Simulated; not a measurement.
Entries from a set of simulations; values are calculated unless marked as measured.

```json
{"subject": "SnMo, from a guessed structure to a relaxed one", "lattice_ang": [[4.6514, 0.0, 0.0], [0.0, 3.2974, -0.0], [0.0, -0.0, 4.6261]], "atoms": [["Sn", 0.75, 0.5, 0.2697], ["Sn", 0.25, 0.5, 0.7303], ["Mo", 0.75, 1.0, 0.7794], ["Mo", 0.25, 0.0, 0.2206]], "method": "DFT, PBEsol, plane-wave PAW, files of the set soft_1, scalar-relativistic, no spin, cell and ions relaxed at zero pressure; PAW set soft_1", "program": "unnamed code", "settings": "cutoff 420 eV, 6×9×5 k-mesh, Fermi-Dirac occupations, smearing width 0.05 eV, PAW set soft 1", "cost": "1 run, 21 s in all on 4 threads of Arm Neoverse V2, shared host (the runs of this entry)", "notes": "The runs have no spin, and magnetism wasn’t tested.", "results": {"space_group_relaxed": "Pmma", "conventional_cell": "a = 4.651, b = 3.297, c = 4.626 Å; α = 90.0°, β = 90.0°, γ = 90.0°", "volume_per_atom": "17.74 Å³ (guess 21.02)"}}
```

[Logs are printed without paths, hosts, clocks, repeated set-up lines and the standing remarks that a program may print on its own settings, such as how far it seeks lower states.]

[Hosts, paths, dates, database ids (printed as entryN), source tags and the programs' standing remarks are cut or masked in the printed files.]
